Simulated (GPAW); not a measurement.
## Ta2NS2 MXene monolayer: dipole along the normal against field, fitted and tested on a withheld row

System: Ta2NS2 MXene monolayer, 2 S, 2 Ta and 1 N in the cell. Cell as run: a = 3.296, b = 3.296, c = 23.480 Å, angles 90.0, 90.0, 120.0°, 5 atoms. From the study “Screening of a field by Ta2NS2 MXene monolayer”.

Method: GPAW, PAW setups; layer in a repeated cell with vacuum, relaxation of atoms and in-plane cell; induced dipole against applied field (GPAW 26.7.0). Settings shared by all rows: cutoff 500 eV. The cell holds an odd number of electrons, so without spin polarisation it must come out metallic and without a moment, whatever its true state. The layer's cell and atoms come from the relaxation; spin-orbit coupling and temperature are left out.

Results; the value marked ? is withheld:

| field (V/Å) | dipole along the normal (e·Å) |
| --- | --- |
| -0.2 | ? |
| -0.1 | -0.0382 |
| -0.05 | -0.0191 |
| 0 | -0.0007 |
| 0.05 | 0.0191 |
| 0.1 | 0.0382 |
| 0.2 | 0.0764 |
| 0.3 | 0.1147 |

**Question.** What dipole along the normal should the row at field = -0.2 V/Å hold? Fit a suitable law to the other rows.

**Law.** In a weak field the induced dipole is proportional to the field, so the points should lie on a straight line whose intercept is the permanent dipole. In symbols, p = c0 + c1 F, with dipole along the normal in e·Å.

**Fit.** Least squares on 7 rows: the means are 0.0714286 for F and 0.0272 for the value; the sums about the means are Sxx = 0.119286 and Sxy = 0.04564. So c1 = Sxy/Sxx = 0.382611 and c0 = 0.0272 − c1 × 0.0714286 = -1.2934e-4.

```
field (V/Å)  computed       fit  computed − fit
       -0.1   -0.0382  -0.03839         0.00019
      -0.05   -0.0191  -0.01926         0.00016
          0   -0.0007  -0.00013        -0.00057
       0.05    0.0191   0.01900         0.00010
        0.1    0.0382   0.03813         0.00007
        0.2    0.0764   0.07639         0.00001
        0.3    0.1147   0.11465         0.00005
```

The slope, 0.383 e Å²/V, is the response of the cell; times 14.40 eV Å it is a polarisability volume α of 5.51 Å³. Over the cell's area of 9.408 Å², 4πα/A = 7.36 Å, which in a slab model is d (1 − 1/ε).

**Prediction.** At field = -0.2 V/Å the law predicts -0.07665 e·Å. The computed value is -0.0764 e·Å, 0.00025 above the prediction (0.3 % of it). The row lies beyond the fitted rows, so this is an extrapolation. The miss is about equal to the rms residual of the fit, 0.00024.

Measured cost of this study's runs, whether or not they are used above (GPAW, whole script, PBE, Ta2S2N, 5 atoms, k-mesh 12×12, cutoff 500 eV): 8 runs, 2 to 8.2 min each, on 1 thread of Arm Neoverse V1, shared host.

[Logs are printed without paths, hosts, clocks, repeated set-up lines and the standing remarks that a program may print on its own settings, such as how far it seeks lower states.]

[Hosts, paths, dates, database ids (printed as entryN), source tags and the programs' standing remarks are cut or masked in the printed files.]
